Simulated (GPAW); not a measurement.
# 2H-CrSeTe monolayer: work function by functional and basis, part 2 of 2

How far do functional and basis move the work function of 2H-CrSeTe monolayer? Where a layer proves gapped, the work function hangs on where the smearing puts the Fermi level, and the band edges take its place.

GPAW 26.7.0; GPAW, PAW setups; layer in a repeated cell with vacuum, relaxation of atoms and in-plane cell (the session's first sound run).

So far, upper work function (eV): step 3 (plane waves, PBE) 5.13; step 4 (revPBE) 5.03.

**5. Self-consistent run: xc = "LDA"**

Level of this step: GPAW, PAW setups; slab in vacuum (GPAW).

The same geometry under LDA, to see how far the functional moves the levels against the vacuum.

Input file run.py:

```python
import json
import numpy as np
from ase import Atoms
from gpaw import GPAW, PW

slab = Atoms(
    ['Te', 'Cr', 'Se'],
    positions=[
        [0.00000, 1.93156, 8.00000],
        [-0.00000, -0.00000, 9.76966],
        [-0.00000, 1.93156, 11.27846]],
    cell=[[3.34555, -0.0, 0.0], [-1.67278, 2.89734, 0.0], [0.0, 0.0, 19.2785]],
    pbc=[True, True, False])

slab.calc = GPAW(mode=PW(400), xc='LDA', kpts={'size': (9, 9, 1), 'gamma': True},
                 occupations={'name': 'fermi-dirac', 'width': 0.05}, nbands='160%',
                 convergence={'density': 1e-05}, maxiter=200,
                 poissonsolver={'dipolelayer': 'xy'},
                 symmetry={'tolerance': 1e-3}, txt='slab.txt')
result = {}
energy = slab.get_potential_energy()
fermi = slab.calc.get_fermi_level()
v = slab.calc.get_electrostatic_potential().mean((0, 1)) - fermi
n = slab.calc.get_pseudo_density().mean((0, 1))
L = slab.cell[2, 2]
z = np.arange(len(v)) * L / len(v)
low, high = slab.positions[:, 2].min(), slab.positions[:, 2].max()
below, above = np.interp([low - 5.8, high + 5.8], z, v)
slopes = [np.interp(x, z, np.gradient(v, z)) for x in (low - 5.8, high + 5.8)]
eps = np.array([[slab.calc.get_eigenvalues(k, s) for k in range(len(slab.calc.get_ibz_k_points()))]
                for s in range(slab.calc.get_number_of_spins())]) - fermi
top, bottom = eps[eps < 0].max(), eps[eps > 0].min()
dipole = slab.get_dipole_moment()[2]
print(f'energy {energy:.4f} eV, Fermi level {fermi:.4f} eV, dipole {dipole:.5f} e A')
print(f'potential 5.8 A off the faces, from the Fermi level: lower {below:.4f} eV, upper {above:.4f} eV')
print(f'slope of the potential there: lower {slopes[0]:.5f}, upper {slopes[1]:.5f} eV/A')
print(f'nearest levels on the mesh: {top:.4f} and {bottom:.4f} eV')
print('magnetic moment', round(slab.get_magnetic_moment(), 3))
result.update(energy=energy, fermi=fermi, dipole=dipole, below=below, above=above, slopes=slopes, edges=[top, bottom],
              z=z.tolist(), v=v.tolist(), n=n.tolist(), positions=slab.positions.tolist(),
              forces=slab.get_forces(apply_constraint=False).tolist(), moments=slab.get_magnetic_moments().tolist())
json.dump(result, open('result.json', 'w'))
```

On the command line:

```bash
OMP_NUM_THREADS=1 OPENBLAS_NUM_THREADS=1 python run.py
```

The program printed:

```text
energy -19.2450 eV, Fermi level -0.7952 eV, dipole -0.04176 e A
potential 5.8 A off the faces, from the Fermi level: lower 4.6243 eV, upper 5.4007 eV
slope of the potential there: lower -0.00001, upper -0.00004 eV/A
nearest levels on the mesh: -0.3421 and 0.2836 eV
magnetic moment 0.0
```

The job ended after 21 s (1 thread of Arm Neoverse V1, shared host; peak memory 0.17 GiB).

This step gave:

| Item | Value |
| --- | --- |
| dipole along the normal | -0.04176 e·Å |
| levels nearest the Fermi level on the mesh | -0.3421, 0.2836 eV from the Fermi level |
| upper work function | 5.401 eV |
| lower work function | 4.624 eV |
| upper ionisation energy | 5.743 eV |

The electrostatic potential energy of an electron (without an applied field's), less the Fermi level, planar mean by z:

```
z (Å)  electrostatic potential energy of an electron (without an applied field's), less the Fermi level, planar mean (eV)
  0.0                                                                                                                5.01
  0.5                                                                                                                4.62
  1.0                                                                                                                4.62
  1.5                                                                                                                4.62
  2.0                                                                                                                4.62
  2.5                                                                                                                4.62
  3.0                                                                                                                4.62
  3.5                                                                                                                4.62
  4.0                                                                                                                4.62
  4.5                                                                                                                4.62
  5.0                                                                                                                4.61
  5.5                                                                                                                4.56
  6.0                                                                                                                4.35
  6.5                                                                                                                3.48
  7.0                                                                                                               0.121
  7.5                                                                                                               -10.9
  8.0                                                                                                               -23.6
  8.5                                                                                                               -11.5
  9.0                                                                                                               -3.74
  9.5                                                                                                               -9.76
 10.0                                                                                                               -10.4
 10.5                                                                                                               -4.55
 11.0                                                                                                               -14.0
 11.5                                                                                                               -15.1
 12.0                                                                                                              -0.656
 12.5                                                                                                                3.98
 13.0                                                                                                                5.08
 13.5                                                                                                                5.33
 14.0                                                                                                                5.38
 14.5                                                                                                                5.40
 15.0                                                                                                                5.40
 15.5                                                                                                                5.40
 16.0                                                                                                                5.40
 16.5                                                                                                                5.40
 17.0                                                                                                                5.40
 17.5                                                                                                                5.40
 18.0                                                                                                                5.40
 18.5                                                                                                                5.40
 19.0                                                                                                                5.30
```

The highest filled level lies 0.342 eV under the Fermi level, so the ionisation energy from the upper face is 5.401 + 0.342 = 5.743 eV, against 5.478 eV in the base run.

**6. Self-consistent run: xc = "vdW-DF2"**

The same geometry under vdW-DF2, to see how far the functional moves the levels against the vacuum (the van der Waals functionals take revPBE setups).

run.py, as its differences from that of step 5:

```diff
@@ -14,3 +14,3 @@
 
-slab.calc = GPAW(mode=PW(400), xc='LDA', kpts={'size': (9, 9, 1), 'gamma': True},
+slab.calc = GPAW(mode=PW(400), xc='vdW-DF2', kpts={'size': (9, 9, 1), 'gamma': True},
                  occupations={'name': 'fermi-dirac', 'width': 0.05}, nbands='160%',
```

The program printed:

```text
energy -230.2072 eV, Fermi level -0.7170 eV, dipole -0.04547 e A
potential 5.8 A off the faces, from the Fermi level: lower 4.6659 eV, upper 5.5116 eV
slope of the potential there: lower -0.00028, upper 0.00023 eV/A
nearest levels on the mesh: -0.3417 and 0.2749 eV
magnetic moment 0.0
```

Elapsed: 22 s, on 1 thread; peak memory 0.3 GiB.

This step gave:

* dipole along the normal: -0.04547 e·Å
* levels nearest the Fermi level on the mesh: -0.3417, 0.2749 eV from the Fermi level
* upper work function: 5.512 eV
* lower work function: 4.666 eV
* upper ionisation energy: 5.853 eV

The highest filled level lies 0.342 eV under the Fermi level, so the ionisation energy from the upper face is 5.512 + 0.342 = 5.853 eV, against 5.478 eV in the base run.

**7. OptPBE vdW: xc = "optPBE-vdW"**

The same geometry under optPBE-vdW, to see how far the functional moves the levels against the vacuum (the van der Waals functionals take revPBE setups).

run.py, as its differences from that of step 6:

```diff
@@ -14,3 +14,3 @@
 
-slab.calc = GPAW(mode=PW(400), xc='vdW-DF2', kpts={'size': (9, 9, 1), 'gamma': True},
+slab.calc = GPAW(mode=PW(400), xc='optPBE-vdW', kpts={'size': (9, 9, 1), 'gamma': True},
                  occupations={'name': 'fermi-dirac', 'width': 0.05}, nbands='160%',
```

The program printed:

```text
energy -52.0123 eV, Fermi level -0.6670 eV, dipole -0.04373 e A
potential 5.8 A off the faces, from the Fermi level: lower 4.5573 eV, upper 5.3705 eV
slope of the potential there: lower -0.00003, upper -0.00002 eV/A
nearest levels on the mesh: -0.3438 and 0.2822 eV
magnetic moment 0.0
```

It took 22 s on 1 thread; peak memory 0.3 GiB.

Numbers from this step:

| Quantity | Value |
| --- | --- |
| dipole along the normal | -0.04373 e·Å |
| levels nearest the Fermi level on the mesh | -0.3438, 0.2822 eV from the Fermi level |
| upper work function | 5.371 eV |
| lower work function | 4.557 eV |
| upper ionisation energy | 5.714 eV |

Electrostatic potential energy of an electron (without an applied field's), less the Fermi level, planar mean against z:

z (Å), electrostatic potential energy of an electron (without an applied field's), less the Fermi level, planar mean (eV) and a bar from the least value:
```
      0.0        5.0 ##############################
      0.5        4.6 #############################
      1.0        4.6 #############################
      1.5        4.6 #############################
      2.0        4.6 #############################
      2.5        4.6 #############################
      3.0        4.6 #############################
      3.5        4.6 #############################
      4.0        4.6 #############################
      4.5        4.6 #############################
      5.0        4.5 #############################
      5.5        4.5 #############################
      6.0        4.2 #############################
      6.5        3.3 ############################
      7.0       -0.1 ########################
      7.5      -11.2 #############
      8.0      -23.9 
      8.5      -11.9 ############
      9.0       -4.1 ####################
      9.5      -10.1 ##############
     10.0      -10.7 ##############
     10.5       -4.9 ####################
     11.0      -14.3 ##########
     11.5      -15.3 #########
     12.0       -0.8 ########################
     12.5        3.9 ############################
     13.0        5.0 ##############################
     13.5        5.3 ##############################
     14.0        5.3 ##############################
     14.5        5.4 ##############################
     15.0        5.4 ##############################
     15.5        5.4 ##############################
     16.0        5.4 ##############################
     16.5        5.4 ##############################
     17.0        5.4 ##############################
     17.5        5.4 ##############################
     18.0        5.4 ##############################
     18.5        5.4 ##############################
     19.0        5.3 ##############################
```

The highest filled level lies 0.344 eV under the Fermi level, so the ionisation energy from the upper face is 5.371 + 0.344 = 5.714 eV, against 5.478 eV in the base run.

**8. Self-consistent run: xc = "RPBE"**

The same geometry under RPBE, to see how far the functional moves the levels against the vacuum.

run.py, as its differences from that of step 7:

```diff
@@ -14,3 +14,3 @@
 
-slab.calc = GPAW(mode=PW(400), xc='optPBE-vdW', kpts={'size': (9, 9, 1), 'gamma': True},
+slab.calc = GPAW(mode=PW(400), xc='RPBE', kpts={'size': (9, 9, 1), 'gamma': True},
                  occupations={'name': 'fermi-dirac', 'width': 0.05}, nbands='160%',
```

The program printed:

```text
energy -15.6238 eV, Fermi level -0.3987 eV, dipole -0.04288 e A
potential 5.8 A off the faces, from the Fermi level: lower 4.2320 eV, upper 5.0294 eV
slope of the potential there: lower -0.00002, upper -0.00003 eV/A
nearest levels on the mesh: -0.3483 and 0.2895 eV
magnetic moment 0.0
```

Elapsed: 15 s, on 1 thread; peak memory 0.17 GiB.

Numbers from this step:

- dipole along the normal: -0.04288 e·Å
- levels nearest the Fermi level on the mesh: -0.3483, 0.2895 eV from the Fermi level
- upper work function: 5.029 eV
- lower work function: 4.232 eV
- upper ionisation energy: 5.378 eV

The highest filled level lies 0.348 eV under the Fermi level, so the ionisation energy from the upper face is 5.029 + 0.348 = 5.378 eV, against 5.478 eV in the base run.

**9. Real-space grid: mode = "fd"**

A real-space grid is a second complete basis, so it checks the plane-wave result.

run.py, as its differences from that of step 8:

```diff
@@ -3,3 +3,3 @@
 from ase import Atoms
-from gpaw import GPAW, PW
+from gpaw import GPAW
 
@@ -14,3 +14,3 @@
 
-slab.calc = GPAW(mode=PW(400), xc='RPBE', kpts={'size': (9, 9, 1), 'gamma': True},
+slab.calc = GPAW(mode='fd', h=0.18, xc='PBE', kpts={'size': (9, 9, 1), 'gamma': True},
                  occupations={'name': 'fermi-dirac', 'width': 0.05}, nbands='160%',
```

The program printed:

```text
energy -16.9079 eV, Fermi level -4.7414 eV, dipole -0.04220 e A
potential 5.8 A off the faces, from the Fermi level: lower 4.3480 eV, upper 5.1348 eV
slope of the potential there: lower -0.00002, upper 0.00001 eV/A
nearest levels on the mesh: -0.3446 and 0.2869 eV
magnetic moment 0.0
```

It took 67 s on 1 thread; peak memory 0.31 GiB.

This step gave:

* dipole along the normal: -0.04220 e·Å
* levels nearest the Fermi level on the mesh: -0.3446, 0.2869 eV from the Fermi level
* upper work function: 5.135 eV
* lower work function: 4.348 eV
* upper ionisation energy: 5.479 eV

The highest filled level lies 0.345 eV under the Fermi level, so the ionisation energy from the upper face is 5.135 + 0.345 = 5.479 eV, against 5.478 eV in the base run.

**10. Atomic orbitals: mode = "lcao"**

Atom-centred orbitals end a few angstrom from the surface, which tests how much the density's tail matters.

run.py, as its differences from that of step 9:

```diff
@@ -14,4 +14,4 @@
 
-slab.calc = GPAW(mode='fd', h=0.18, xc='PBE', kpts={'size': (9, 9, 1), 'gamma': True},
-                 occupations={'name': 'fermi-dirac', 'width': 0.05}, nbands='160%',
+slab.calc = GPAW(mode='lcao', basis='dzp', h=0.18, xc='PBE', kpts={'size': (9, 9, 1), 'gamma': True},
+                 occupations={'name': 'fermi-dirac', 'width': 0.05}, nbands='120%',
                  convergence={'density': 1e-05}, maxiter=200,
```

The program printed:

```text
energy -15.7571 eV, Fermi level -4.6441 eV, dipole -0.03351 e A
potential 5.8 A off the faces, from the Fermi level: lower 4.3319 eV, upper 4.9564 eV
slope of the potential there: lower 0.00000, upper 0.00000 eV/A
nearest levels on the mesh: -0.2895 and 0.2565 eV
magnetic moment 0.0
```

It took 30 s on 1 thread; peak memory 0.24 GiB.

This step gave:

* dipole along the normal: -0.03351 e·Å
* levels nearest the Fermi level on the mesh: -0.2895, 0.2565 eV from the Fermi level
* upper work function: 4.956 eV
* lower work function: 4.332 eV
* upper ionisation energy: 5.246 eV

The highest filled level lies 0.290 eV under the Fermi level, so the ionisation energy from the upper face is 4.956 + 0.290 = 5.246 eV, against 5.478 eV in the base run.

**11. All levels side by side**

Times are for 1 thread of Arm Neoverse V1, shared host. The series side by side:

```
no.         run  upper ionisation energy (eV)  time  memory (GiB)
  1          pw                         5.478  16 s          0.17
  2      revPBE                         5.374  15 s          0.17
  3         LDA                         5.743  21 s          0.17
  4     vdW DF2                         5.853  22 s           0.3
  5  optPBE vdW                         5.714  22 s           0.3
  6        RPBE                         5.378  15 s          0.17
  7          fd                         5.479  67 s          0.31
  8        lcao                         5.246  30 s          0.24
```

**12. Side by side**

Results and costs are gathered.

This step: comparison of work functions, dipole and cost (GPAW 26.7.0).

Ladder, by row:

```
      step  code  work function, upper (eV)  work function, lower (eV)  dipole (e Å)  wall time (s)  peak memory (GiB)  threads
        pw  GPAW                      5.132                      4.344       -0.0424          15.86               0.17        1
    revPBE  GPAW                      5.028                      4.238      -0.04253          14.94               0.17        1
       LDA  GPAW                      5.401                      4.624      -0.04176          20.89               0.17        1
   vdW-DF2  GPAW                      5.512                      4.666      -0.04547          22.17                0.3        1
optPBE-vdW  GPAW                      5.371                      4.557      -0.04373          22.47                0.3        1
      RPBE  GPAW                      5.029                      4.232      -0.04288          15.18               0.17        1
        fd  GPAW                      5.135                      4.348       -0.0422          67.45               0.31        1
      lcao  GPAW                      4.956                      4.332      -0.03351          29.73               0.24        1
```

**13. What came out**

```
work function, upper and lower face (Fermi level placed in the gap by the smearing) : 5.132 and 4.344 eV
ionisation energy from the upper face (highest filled level on the mesh)            : 5.48 eV
electron affinity from the upper face (lowest empty Kohn-Sham level on the mesh)    : 4.84 eV
dipole along the normal                                                             : -0.0424 e Å
```

**Reading.** With plane waves and PBE the ionisation energy from the upper face is 5.48 eV and the Kohn-Sham electron affinity 4.84 eV. The two faces differ by 0.79 eV, the step that the slab's dipole makes (e p/(ε0 A) gives 0.79 eV), so the dipole layer is needed. The levels nearest the Fermi level on the mesh lie 0.634 eV apart, so the slab is gapped there: the smearing puts the Fermi level inside the gap, and from either face the ionisation energy is the work function plus 0.35 eV. Both are Kohn-Sham levels on the mesh, and semilocal gaps are too small, so the affinity tends to come out too large and the ionisation energy too small. Work functions of a gapped slab move with the place of the Fermi level in the gap; over the runs without a planted fault the highest filled level on the mesh lies 5.25 (lcao) to 5.85 eV (vdW-DF2) under the upper vacuum level. The starting lattice was a guess from atomic radii; the relaxation moved it by -3 %. With elements this heavy, spin-orbit coupling can move band edges by tenths of an eV. The relaxation of atoms and cell ran in a fully periodic cell without the dipole layer, so the atoms of this polar layer felt a small spurious field. The runs had no spin polarisation, so a magnetic state, which thin layers of d-metal atoms can have, wasn't tested. The layer's cell and atoms come from the relaxation; spin-orbit coupling and temperature are left out.

[Logs are printed without paths, hosts, clocks, repeated set-up lines and the standing remarks that a program may print on its own settings, such as how far it seeks lower states.]

[Hosts, paths, dates, database ids (printed as entryN), source tags and the programs' standing remarks are cut or masked in the printed files.]
